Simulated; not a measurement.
**Cr wire along [111], 4 atoms a period: bands by functional and under strain**

Wanted: the relaxed geometry and the bands of the Cr wire along [111], 4 atoms a period.

Calculated with an electronic-structure code; DFT PBE, plane waves, PAW; relaxation of a wire's period, in the first sound run; inputs show where later runs differ.

## 1. The structure

The cell holds 4 atoms: 4 Cr. Cell: a = 10.831 Å, b = 9.127 Å, c = 2.468 Å, α = 90.0°, β = 90.0°, γ = 90.0°. Vacuum lies along a and b. The structure's axis is c.

## 2. Relaxation of atoms and period

Band widths follow the bond lengths, so the wire is relaxed first. The atoms and the third cell vector are free; the box across stays fixed as vacuum. Moments are seeded so that a magnetic state can form if it lies lower. A Fermi-Dirac smearing is set since the result may be a metal. The pressure printed is a third of the stress's trace over the whole box, vacuum included; only the stress along the axis is relaxed.

The input, input.yaml:

```yaml
crystal:
  lattice:
    - [10.831, 0.0, 0.0]
    - [0.0, 9.127, 0.0]
    - [0.0, 0.0, 2.4681724008]
  atoms:
    - { symbol: Cr, position: [0.313913766, 0.500000836, 0.0], spin: 4.0 }
    - { symbol: Cr, position: [0.499977318, 0.372521091, 0.333333333], spin: 4.0 }
    - { symbol: Cr, position: [0.499977318, 0.62748058, 0.666666667], spin: 4.0 }
    - { symbol: Cr, position: [0.686040869, 0.500000836, 0.0], spin: 4.0 }
magnetization:
  spin_polarized: true
kpoints:
  mp_grid: { grid: [1, 1, 33] }
scf:
  occupations: { method: fermi_dirac, width: 0.05 }
hamiltonian:
  xc: pbe
relax:
  cell: { fix: [a, b, alpha, beta, gamma] }
  max_steps: 60
```

Run with:

```bash
$ dft run input.yaml --threads 8 --pin off --max-ram 16384MiB --backend cpu --events-out ev --progress --plain --runs-dir out
```

Numbers of over 12 decimals in the logs are rounded to 6 here.

Log:

```text
Engine: dft, aarch64-unknown-linux-gnu
Pseudopotentials: kind: paw
Pseudopotential: Cr, paw, valence charge 14, recommended cutoff 420 eV (normal), Cr.paw
Functional definition: PBE
  parameter kappa = 0.804
  parameter beta = 0.066725
  exchange = pbe_x(kappa = kappa, mu = beta*pi^2/3)
  correlation = pbe_c(beta = beta)
Crystal: 4 atoms, lattice volume = 243.990 Å³
Basis set: ecut = 420 eV, 4747 PW (Γ), exchange–correlation on 150×128×36 points (8 copies of the dense FFT grid, shifted against one another)
Bands: 44, of which v1, the nominal top of the filled ones, is band 28 counted from 1 (27 counted from 0)
Symmetry: 4 space group operations
Space group: P2/m (ITA 10), of the structure as read, at distance tolerance 6.2e-5 Å
Magnetic group: BNS 10.42 (UNI 49), of the structure as read, at distance tolerance 6.2e-5 Å
k-points: 17 of 33
Non-local potential: Cr, projectors of the file, l = 0: 3, l = 1: 2, l = 2: 3, l = 3: 1
PAW form: soft (Blöchl's): semilocal exchange-correlation on the pseudo side does not see the compensation charge
PAW one-centre angular grid: Cr, 590 points (default); XC on 64 Gauss nodes
Initial density: superposition of atomic densities (neutral atoms: chi_scale 0, normalization atom)
Starting moments: Σ|m| = 16 μB on 4 of 4 sites
Initial wavefunctions: pseudopotential atomic-orbital guess
Functional: x = pbe(κ = 0.804, μ = 0.219515), c = pbe(β = 0.066725)
SCF iter   1: F=—  HF=-13502.281045 eV  |F-HF|=—  |Δ(HF+E_count)|=         —  Δρ=4.33e-2 (↑4.33e-2 ↓2.50e-2)  dr2=1.29e1  dr2_m=1.42e0  M=13.223 μB ∫|m|=13.225 μB  β_m=0.30  ethr=3.10e-3  ⟨swp⟩=11.5  Hψ=7290  notcnv=0  defer=4
Mixer restart at iter 1: flushing history
preconditioner: auto → LDOS  [metal: Δε(μ)=0.014 eV  Ē_g=5.365 eV  σ=0.050 eV  W_gap=0.07  n_scr=32 (ndim 8)  ℏωp=11.6 eV  f_vac=0.590  D(μ)=9.88/eV (n_scr^D=76)]
spin=Collinear: LDOS preconditioning applied to the charge; magnetization (m = ρ↑ − ρ↓) channel mixes plain (no charge-response kernel on spin).
SCF iter   2: F=—  HF=-13499.646490 eV  |F-HF|=—  |Δ(HF+E_count)|=    2.63e0  Δρ=1.89e-2 (↑1.89e-2 ↓1.67e-2)  dr2=2.22e0  dr2_m=4.69e-1  M=13.528 μB ∫|m|=13.529 μB  β_m=0.40  ethr=3.10e-3  ⟨swp⟩=3.1  Hψ=3321  notcnv=0  defer=104
SCF iter   3: F=—  HF=-13499.704562 eV  |F-HF|=—  |Δ(HF+E_count)|=   5.81e-2  Δρ=1.23e-2 (↑1.23e-2 ↓1.13e-2)  dr2=1.72e-1  dr2_m=2.69e-1  M=13.103 μB ∫|m|=13.109 μB  β_m=0.69  ethr=3.10e-3  ⟨swp⟩=2.1  Hψ=2531  notcnv=0  defer=101
SCF iter   4: F=—  HF=-13504.355965 eV  |F-HF|=—  |Δ(HF+E_count)|=         —  Δρ=7.52e-2 (↑7.52e-2 ↓6.27e-2)  dr2=6.76e-1  dr2_m=1.05e1  M=6.559 μB ∫|m|=6.805 μB  β_m=1.00  ethr=3.07e-4  ⟨swp⟩=3.3  Hψ=2785  notcnv=0  defer=100  κ⁻¹=7.2e-3(r=2)
SCF iter   5: F=—  HF=-13503.116411 eV  |F-HF|=—  |Δ(HF+E_count)|=    1.24e0  Δρ=4.41e-2 (↑4.41e-2 ↓1.39e-2)  dr2=3.84e0  dr2_m=1.50e0  M=5.627 μB ∫|m|=6.008 μB  β_m=0.69  ethr=8.93e-5  ⟨swp⟩=3.8  Hψ=3940  notcnv=0  defer=103
SCF iter   6: F=—  HF=-13502.130425 eV  |F-HF|=—  |Δ(HF+E_count)|=   9.86e-1  Δρ=2.40e-2 (↑2.40e-2 ↓2.25e-2)  dr2=4.58e-2  dr2_m=1.19e0  M=5.446 μB ∫|m|=6.463 μB  β_m=0.84  ethr=8.93e-5  ⟨swp⟩=3.8  Hψ=4072  notcnv=0  defer=107
SCF iter   7: F=—  HF=-13502.228768 eV  |F-HF|=—  |Δ(HF+E_count)|=   9.83e-2  Δρ=2.26e-2 (↑2.26e-2 ↓1.72e-2)  dr2=1.51e-1  dr2_m=8.63e-1  M=4.671 μB ∫|m|=6.939 μB  β_m=0.14  ethr=8.18e-5  ⟨swp⟩=2.8  Hψ=3043  notcnv=0  defer=92
SCF iter   8: F=—  HF=-13502.378712 eV  |F-HF|=—  |Δ(HF+E_count)|=   1.50e-1  Δρ=2.71e-2 (↑2.71e-2 ↓2.64e-2)  dr2=8.27e-2  dr2_m=1.57e0  M=3.961 μB ∫|m|=7.801 μB  β_m=0.96  ethr=8.18e-5  ⟨swp⟩=3.0  Hψ=3377  notcnv=0  defer=96
SCF iter   9: F=—  HF=-13502.493339 eV  |F-HF|=—  |Δ(HF+E_count)|=   1.15e-1  Δρ=2.87e-2 (↑2.27e-2 ↓2.87e-2)  dr2=2.06e-1  dr2_m=1.45e0  M=3.642 μB ∫|m|=8.799 μB  β_m=0.44  ethr=8.18e-5  ⟨swp⟩=3.4  Hψ=3479  notcnv=0  defer=91
SCF iter  10: F=-13502.360640 eV  HF=-13502.547647 eV  |F-HF|=1.87e-1  |Δ(HF+E_count)|=   5.43e-2  Δρ=2.13e-2 (↑1.44e-2 ↓2.13e-2)  dr2=1.88e-1  dr2_m=6.83e-1  M=2.599 μB ∫|m|=10.161 μB  β_m=0.81  ethr=8.18e-5  ⟨swp⟩=2.8  Hψ=2898  notcnv=0  defer=94
SCF iter  11: F=-13502.508019 eV  HF=-13502.552747 eV  |F-HF|=4.47e-2  |Δ(HF+E_count)|=   5.10e-3  Δρ=6.99e-3 (↑6.99e-3 ↓5.76e-3)  dr2=5.29e-2  dr2_m=7.87e-2  M=1.715 μB ∫|m|=11.472 μB  β_m=0.82  ethr=8.18e-5  ⟨swp⟩=3.4  Hψ=3605  notcnv=0  defer=95
SCF iter  12: F=-13502.543697 eV  HF=-13502.544226 eV  |F-HF|=5.29e-4  |Δ(HF+E_count)|=   8.52e-3  Δρ=2.18e-3 (↑1.93e-3 ↓2.18e-3)  dr2=5.68e-3  dr2_m=7.73e-3  M=1.664 μB ∫|m|=11.289 μB  β_m=0.91  ethr=8.18e-5  ⟨swp⟩=2.4  Hψ=2779  notcnv=0  defer=94
SCF iter  13: F=-13502.555121 eV  HF=-13502.555967 eV  |F-HF|=8.46e-4  |Δ(HF+E_count)|=   1.17e-2  Δρ=1.94e-3 (↑1.94e-3 ↓1.24e-3)  dr2=3.39e-3  dr2_m=4.89e-3  M=1.448 μB ∫|m|=11.653 μB  β_m=0.95  ethr=1.01e-5  ⟨swp⟩=2.4  Hψ=2876  notcnv=0  defer=94
SCF iter  14: F=-13502.562286 eV  HF=-13502.562994 eV  |F-HF|=7.09e-4  |Δ(HF+E_count)|=   7.03e-3  Δρ=2.10e-3 (↑2.10e-3 ↓2.04e-3)  dr2=1.88e-3  dr2_m=9.20e-3  M=1.183 μB ∫|m|=12.124 μB  β_m=0.98  ethr=6.05e-6  ⟨swp⟩=3.0  Hψ=3286  notcnv=0  defer=94
SCF iter  15: F=-13502.563059 eV  HF=-13502.564319 eV  |F-HF|=1.26e-3  |Δ(HF+E_count)|=   1.32e-3  Δρ=1.45e-3 (↑1.45e-3 ↓1.27e-3)  dr2=1.07e-3  dr2_m=3.91e-3  M=1.246 μB ∫|m|=11.957 μB  β_m=0.90  ethr=3.35e-6  ⟨swp⟩=2.4  Hψ=2983  notcnv=0  defer=94
SCF iter  16: F=-13502.563875 eV  HF=-13502.563981 eV  |F-HF|=1.06e-4  |Δ(HF+E_count)|=   3.38e-4  Δρ=5.44e-4 (↑5.44e-4 ↓4.94e-4)  dr2=9.04e-5  dr2_m=5.83e-4  M=1.220 μB ∫|m|=11.990 μB  β_m=0.77  ethr=1.91e-6  ⟨swp⟩=2.1  Hψ=2147  notcnv=0  defer=94
SCF iter  17: F=-13502.563971 eV  HF=-13502.563975 eV  |F-HF|=4.02e-6  |Δ(HF+E_count)|=   5.60e-6  Δρ=1.69e-4 (↑1.59e-4 ↓1.69e-4)  dr2=7.96e-6  dr2_m=5.78e-5  M=1.210 μB ∫|m|=12.016 μB  β_m=0.89  ethr=1.61e-7  ⟨swp⟩=2.9  Hψ=2770  notcnv=0  defer=94
SCF iter  18: F=-13502.563983 eV  HF=-13502.563987 eV  |F-HF|=3.26e-6  |Δ(HF+E_count)|=   1.13e-5  Δρ=1.05e-4 (↑9.08e-5 ↓1.05e-4)  dr2=4.29e-6  dr2_m=1.98e-5  M=1.200 μB ∫|m|=12.039 μB  β_m=0.75  ethr=1.42e-8  ⟨swp⟩=3.0  Hψ=2872  notcnv=0  defer=94
SCF iter  19: F=-13502.563987 eV  HF=-13502.563988 eV  |F-HF|=5.16e-7  |Δ(HF+E_count)|=   1.01e-6  Δρ=1.92e-5 (↑9.48e-6 ↓1.92e-5)  dr2=7.69e-7  dr2_m=3.31e-7  M=1.203 μB ∫|m|=12.033 μB  β_m=0.82  ethr=7.66e-9  ⟨swp⟩=2.1  Hψ=2455  notcnv=0  defer=94
[...]
spin=Collinear: LDOS preconditioning applied to the charge; magnetization (m = ρ↑ − ρ↓) channel mixes plain (no charge-response kernel on spin).
SCF iter   2: F=—  HF=-13503.755712 eV  |F-HF|=—  |Δ(HF+E_count)|=   5.14e-3  Δρ=2.94e-5 (↑2.94e-5 ↓2.81e-5)  dr2=4.40e-6  dr2_m=4.90e-7  M=0.121 μB ∫|m|=13.664 μB  β_m=0.42  ethr=2.41e-8  ⟨swp⟩=3.4  Hψ=3097  notcnv=0
SCF iter   3: F=—  HF=-13503.756073 eV  |F-HF|=—  |Δ(HF+E_count)|=   3.61e-4  Δρ=2.32e-5 (↑2.32e-5 ↓2.23e-5)  dr2=2.03e-6  dr2_m=2.30e-7  M=0.121 μB ∫|m|=13.664 μB  β_m=0.71  ethr=7.86e-9  ⟨swp⟩=2.3  Hψ=1920  notcnv=0
SCF iter   4: F=—  HF=-13503.756882 eV  |F-HF|=—  |Δ(HF+E_count)|=   8.09e-4  Δρ=8.48e-6 (↑5.42e-6 ↓8.48e-6)  dr2=2.90e-7  dr2_m=7.99e-8  M=0.120 μB ∫|m|=13.665 μB  β_m=0.70  ethr=3.63e-9  ⟨swp⟩=3.3  Hψ=2846  notcnv=0
SCF iter   5: F=—  HF=-13503.756892 eV  |F-HF|=—  |Δ(HF+E_count)|=   1.00e-5  Δρ=4.57e-6 (↑3.31e-6 ↓4.57e-6)  dr2=1.15e-7  dr2_m=1.82e-8  M=0.119 μB ∫|m|=13.665 μB  β_m=0.85  ethr=5.19e-10  ⟨swp⟩=2.5  Hψ=1999  notcnv=0
SCF iter   6: F=—  HF=-13503.756911 eV  |F-HF|=—  |Δ(HF+E_count)|=   1.87e-5  Δρ=2.02e-6 (↑2.02e-6 ↓1.45e-6)  dr2=5.06e-8  dr2_m=5.09e-9  M=0.119 μB ∫|m|=13.665 μB  β_m=0.82  ethr=2.05e-10  ⟨swp⟩=3.2  Hψ=2523  notcnv=0
SCF iter   7: F=—  HF=-13503.756911 eV  |F-HF|=—  |Δ(HF+E_count)|=   2.60e-9  Δρ=1.04e-6 (↑1.04e-6 ↓6.73e-7)  dr2=1.22e-8  dr2_m=1.26e-9  M=0.119 μB ∫|m|=13.665 μB  β_m=0.77  ethr=9.04e-11  ⟨swp⟩=3.0  Hψ=2126  notcnv=0
SCF iter   8: F=—  HF=-13503.756911 eV  |F-HF|=—  |Δ(HF+E_count)|=   7.84e-8  Δρ=5.92e-7 (↑3.75e-7 ↓5.92e-7)  dr2=2.60e-9  dr2_m=4.23e-10  M=0.119 μB ∫|m|=13.665 μB  β_m=0.67  ethr=2.19e-11  ⟨swp⟩=2.8  Hψ=2286  notcnv=0
SCF iter   9: F=—  HF=-13503.757068 eV  |F-HF|=—  |Δ(HF+E_count)|=   1.57e-4  Δρ=2.60e-6 (↑2.60e-6 ↓2.23e-6)  dr2=2.81e-7  dr2_m=8.87e-9  M=0.119 μB ∫|m|=13.665 μB  β_m=0.67  ethr=4.64e-12  ⟨swp⟩=5.1  Hψ=3976  notcnv=0
SCF iter  10: F=—  HF=-13503.757068 eV  |F-HF|=—  |Δ(HF+E_count)|=   1.39e-9  Δρ=2.57e-6 (↑2.57e-6 ↓2.21e-6)  dr2=2.67e-7  dr2_m=8.82e-9  M=0.119 μB ∫|m|=13.665 μB  β_m=0.51  ethr=4.64e-12  ⟨swp⟩=2.2  Hψ=1807  notcnv=0
SCF iter  11: F=—  HF=-13503.757068 eV  |F-HF|=—  |Δ(HF+E_count)|=  8.49e-10  Δρ=2.50e-6 (↑2.50e-6 ↓2.13e-6)  dr2=2.55e-7  dr2_m=8.24e-9  M=0.119 μB ∫|m|=13.665 μB  β_m=0.39  ethr=4.64e-12  ⟨swp⟩=1.1  Hψ=1501  notcnv=0
SCF iter  12: F=—  HF=-13503.757068 eV  |F-HF|=—  |Δ(HF+E_count)|=   9.13e-9  Δρ=2.04e-6 (↑2.04e-6 ↓1.75e-6)  dr2=1.83e-7  dr2_m=5.34e-9  M=0.119 μB ∫|m|=13.665 μB  β_m=0.33  ethr=4.64e-12  ⟨swp⟩=2.4  Hψ=1986  notcnv=0
SCF iter  13: F=—  HF=-13503.757068 eV  |F-HF|=—  |Δ(HF+E_count)|=   8.40e-9  Δρ=1.31e-6 (↑1.31e-6 ↓1.20e-6)  dr2=8.66e-8  dr2_m=2.07e-9  M=0.119 μB ∫|m|=13.665 μB  β_m=0.66  ethr=4.64e-12  ⟨swp⟩=2.7  Hψ=2116  notcnv=0
SCF iter  14: F=—  HF=-13503.757068 eV  |F-HF|=—  |Δ(HF+E_count)|=   3.16e-8  Δρ=1.49e-6 (↑1.49e-6 ↓1.30e-6)  dr2=9.72e-8  dr2_m=3.03e-9  M=0.119 μB ∫|m|=13.665 μB  β_m=0.81  ethr=4.64e-12  ⟨swp⟩=2.9  Hψ=2149  notcnv=0
SCF iter  15: F=—  HF=-13503.757068 eV  |F-HF|=—  |Δ(HF+E_count)|=   6.62e-8  Δρ=6.41e-7 (↑6.41e-7 ↓5.56e-7)  dr2=1.75e-8  dr2_m=5.45e-10  M=0.119 μB ∫|m|=13.665 μB  β_m=0.60  ethr=4.64e-12  ⟨swp⟩=3.2  Hψ=2580  notcnv=0
SCF iter  16: F=—  HF=-13503.757068 eV  |F-HF|=—  |Δ(HF+E_count)|=   5.02e-9  Δρ=4.17e-7 (↑4.17e-7 ↓3.36e-7)  dr2=6.75e-9  dr2_m=2.14e-10  M=0.119 μB ∫|m|=13.665 μB  β_m=0.41  ethr=4.64e-12  ⟨swp⟩=2.2  Hψ=1891  notcnv=0
SCF iter  17: F=—  HF=-13503.757068 eV  |F-HF|=—  |Δ(HF+E_count)|=   1.45e-9  Δρ=4.90e-8 (↑4.90e-8 ↓3.91e-8)  dr2=1.13e-11  dr2_m=2.18e-12  M=0.119 μB ∫|m|=13.665 μB  β_m=0.45  ethr=4.64e-12  ⟨swp⟩=2.2  Hψ=1931  notcnv=0
SCF iter  18: F=—  HF=-13503.757068 eV  |F-HF|=—  |Δ(HF+E_count)|=  1.91e-10  Δρ=2.55e-8 (↑2.55e-8 ↓1.98e-8)  dr2=1.57e-12  dr2_m=9.43e-13  M=0.119 μB ∫|m|=13.665 μB  β_m=0.71  ethr=1.00e-12  ⟨swp⟩=1.8  Hψ=1610  notcnv=0
SCF iter  19: F=-13503.757068 eV  HF=-13503.757068 eV  |F-HF|=3.64e-12  |Δ(HF+E_count)|=  1.09e-10  Δρ=1.82e-8 (↑1.82e-8 ↓1.34e-8)  dr2=2.79e-12  dr2_m=2.95e-13  M=0.119 μB ∫|m|=13.665 μB  ethr=1.00e-12  ⟨swp⟩=2.9  Hψ=4285  notcnv=0
the starting moments were not kept: 2 of 4 ended reversed and 2 kept their direction, counting a site from 0.1 μB. The largest reversed, site 2 (counted from 0, in the order of the report's site_moments_mub), started with +4.0 μB and closes at -2.8e0 μB in its sphere. The net magnetisation is 1.1e-1 μB in size, at most 0.1 of the 16 μB that the starting moments add up to as vectors.
SCF 16 converged in 19 iterations: F = -13503.757068 eV  dr2 = 2.79e-12
relax step  16: F+E_penalty+E_count = -13503.75706783 eV  Δ(F+E_penalty+E_count) = -3.313e-4 eV  max|allowed force component| = 1.966e-3 eV/Å  Δτ_max = 0.0000 Å  P = +0.085 GPa  Ω = 281.742 Å³  fix = [a, b, alpha, beta, gamma]  reactions: a +0.067, b +0.184 GPa; alpha -0.000 GPa/rad  stress off target by 4.79e-3 GPa on what of the cell is left free  SCF on the basis re-selected at this cell (its energy is not comparable with the rows above)  (19 SCF iters)
basis re-selected at this cell: Δ(F+E_penalty+E_count) = -3.313e-4 eV, ΔP = -0.001 GPa vs the last step (what re-selecting the basis moved, of the pressure what is left beyond the Pulay correction that the steps carried, after the strain that the cell walked since its last selection, with what the two solves' SCF thresholds leave and, on support functions, any second-order correction that the steps lacked; it is no m [...]
SCF converged after 19 iterations
Magnetization: 0.1192 μB (28.0596 up, 27.9404 down)
Absolute magnetization: 13.6646 μB (∫|ρ↑−ρ↓|, with the PAW one-centre terms)
Spin contamination: 5.4668 ħ² per cell (⟨S²⟩ above its minimum at these occupations)
Per-site moments (μB) at R_I (Å): [(2.873664, 1.012530), (-2.818151, 1.012530), (-2.818151, 1.012530), (2.873664, 1.012530)]
Free energy (F): -13503.757068 eV
Harris-Foulkes:  -13503.757068 eV  (|F-HF|=3.64e-12)
Internal energy: -13503.714360 eV  (E = F + TS)
E sigma→0 (E₀):  -13503.735714 eV
Entropy (-TS):   -0.042707 eV (-10.677 meV/atom)
Fermi energy:    0.294413 eV
--- Per-component energies (eV) ---
  E_band       = -1612.172397
  E_kinetic    = 1367.826828
  E_local      = -23047.074570  (includes V_loc(G=0)·N_el)
  E_nonlocal   = 339.310878
  E_hartree    = 10707.091335
  E_xc         = -549.065466
  E_vxc        = -699.318824  (∫ρ·V_xc dr)
  E_paw        = -4798.850850  (= ΣΔE_a)
  E_vpaw       = -987.100902  (= ΣTr[D̂ρ^β])
  E_aug_tail   = 0.001509  (compensation charges beyond the density's cutoff)
  E_ewald      = 2477.045975
  E_smearing   = -0.042707  (= −TS)
  E_closure    = -0.000000  (closes the sum)
  Σ components = -13503.757068   (vs F -13503.757068, Δ=0.00e0)
--- Forces (eV/Å), atoms counted from 1 ---
  atom   1  Cr    -0.00196581     0.00000000     0.00000000
  atom   2  Cr     0.00000000     0.00155592    -0.00003482
  atom   3  Cr     0.00000000    -0.00155592     0.00003482
  atom   4  Cr     0.00196581     0.00000000     0.00000000
  max |Σ_I F_I| component: 4.34e-19 eV/Å
--- Stress (GPa, compression-positive) ---
        0.067101       0.000000       0.000000
        0.000000       0.184381       0.000059
        0.000000       0.000059       0.004795
  P = ⅓ Tr σ = 0.0854 GPa (0.854 kbar)
--- Relaxed structure (14 steps of the walk, 13 accepted, 2 SCFs on fresh bases) ---
  F+E_penalty+E_count = -13503.75706783 eV   max|allowed force component| = 1.966e-3 eV/Å   (the final SCF, on the basis selected at the relaxed cell)
  cell:  # Å, volume = 281.7417 Å³
    - [10.831, 0, 0]
    - [0, 9.127, 0]
    - [0, 0, 2.850063]
  atoms:
    - { symbol: Cr, position: [0.367609, 0.5, 2.811348956684775e-18] }
    - { symbol: Cr, position: [0.499977, 0.347431, 0.500010] }
    - { symbol: Cr, position: [0.499977, 0.652569, 0.499990] }
    - { symbol: Cr, position: [0.632346, 0.5, 2.811348956684776e-18] }
```

Elapsed: 76 s, on 8 threads of Arm Neoverse V2, shared host; peak memory 1 GiB.

Relaxation path:

```csv
step,energy less that of the first step (eV),largest force component (eV/Å),pressure (GPa),volume (Å³)
1,0.0000,1.4001,-0.67,243.99
2,-0.4113,0.7087,0.12,246.75
3,-0.6869,0.4754,1.26,258.63
4,-0.7757,0.4175,0.12,270.74
5,-0.9306,0.3782,-0.25,279.40
6,-1.0905,0.2394,-0.51,283.48
7,-1.1423,0.0799,-0.15,279.47
8,-1.1446,0.0444,0.11,277.57
9,-1.1456,0.0045,0.00,278.45
10,-1.1457,0.0033,0.02,278.14
11*,-1.1859,0.0024,0.30,278.14
12,-1.1915,0.0339,0.08,282.30
13,-1.1926,0.0131,0.08,281.81
14,-1.1923,0.0150,0.05,282.30
15,-1.1927,0.0021,0.09,281.74
16*,-1.1931,0.0020,0.09,281.74
```

Relaxation steps marked * repeat the geometry before them on a plane-wave basis chosen anew for their cell, so energy and pressure can jump there. Relaxation step 14 was tried and not accepted.

Forces are held to the 4 operations that the run works with; a distortion that breaks them can't arise in this run.

```csv
cell as run,before,after,change
c (Å),2.468,2.850,+15.5 %
```

The atoms that moved most (Å, along periodic axes as changes of fractional coordinates times the final cell, across vacuum about the mean position):

```csv
atom,dx,dy,dz,length
Cr1,0.582,0.000,0.000,0.582
Cr4,-0.582,0.000,0.000,0.582
Cr3,0.000,0.229,-0.475,0.527
Cr2,0.000,-0.229,0.475,0.527
```

The relaxed structure:

```cif
data_structure
_symmetry_space_group_name_H-M 'P 1'
_symmetry_Int_Tables_number 1
_cell_length_a 10.8310
_cell_length_b 9.1270
_cell_length_c 2.8501
_cell_angle_alpha 90.000
_cell_angle_beta 90.000
_cell_angle_gamma 90.000
_cell_volume 281.74
loop_
_atom_site_label
_atom_site_type_symbol
_atom_site_fract_x
_atom_site_fract_y
_atom_site_fract_z
_atom_site_occupancy
Cr1 Cr 0.36761 0.50000 0.00000 1
Cr2 Cr 0.49998 0.34743 0.50001 1
Cr3 Cr 0.49998 0.65257 0.49999 1
Cr4 Cr 0.63235 0.50000 0.00000 1
```

This step gave:

| Quantity | Value |
| --- | --- |
| energy at zero smearing | -13503.7357 eV |
| total moment | 0.1192 μB |
| absolute moment | 13.66 μB |
| cell length along the wire | 2.850 Å |

Site moment by atom:

```csv
atom,site moment (μB)
Cr1,2.87
Cr2,-2.82
Cr3,-2.82
Cr4,2.87
```

The cell's length comes to 2.850 Å with an absolute moment of 13.66 μB a cell. That is +15 % against the start, more than a small adjustment. 2 contacts a cell pass between under 1.1 and over 1.27 times the sum of covalent radii, so the wire has rearranged from the shape that names it.

[end of part 1 of 3]

[Logs are printed without paths, hosts, clocks, repeated set-up lines and the standing remarks that a program may print on its own settings, such as how far it seeks lower states.]

[Hosts, paths, dates, database ids (printed as entryN), source tags and the programs' standing remarks are cut or masked in the printed files.]
